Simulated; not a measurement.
Computed results, one entry a study.

```cif
data_kru
_symmetry_space_group_name_H-M 'Pm-3m'
_symmetry_Int_Tables_number 221
_cell_length_a 3.5730
_cell_length_b 3.5730
_cell_length_c 3.5730
_cell_angle_alpha 90.000
_cell_angle_beta 90.000
_cell_angle_gamma 90.000
_cell_volume 45.61
loop_
_atom_site_label
_atom_site_type_symbol
_atom_site_symmetry_multiplicity
_atom_site_Wyckoff_symbol
_atom_site_fract_x
_atom_site_fract_y
_atom_site_fract_z
_atom_site_occupancy
Ru1 Ru 1 b 0.50000 0.50000 0.50000 1
K1 K 1 a 0.00000 0.00000 0.00000 1
_calc_subject 'A hypothetical structure for KRu'
_calc_method 'DFT, r2SCAN, plane-wave PAW, default files, scalar-relativistic, no spin, cell and ions relaxed at zero pressure'
_calc_program 'unnamed code'
_calc_settings 'cutoff 500 eV, 6×6×6 k-mesh, Fermi-Dirac occupations, smearing width 0.05 eV'
_calc_cost '1 run, 9.9 s in all on 4 threads of Arm Neoverse V1, shared host (the runs of this entry)'
_calc_notes 'The runs have no spin, and magnetism wasn’t tested.'
_calc_space_group_relaxed 'Pm-3m'
_calc_conventional_cell 'a = 3.573, b = 3.573, c = 3.573 Å; α = 90.0°, β = 90.0°, γ = 90.0°'
_calc_volume_per_atom '22.81 Å³ (guess 40.68)'
```

[Logs are printed without paths, hosts, clocks, repeated set-up lines and the standing remarks that a program may print on its own settings, such as how far it seeks lower states.]

[Hosts, paths, dates, database ids (printed as entryN), source tags and the programs' standing remarks are cut or masked in the printed files.]
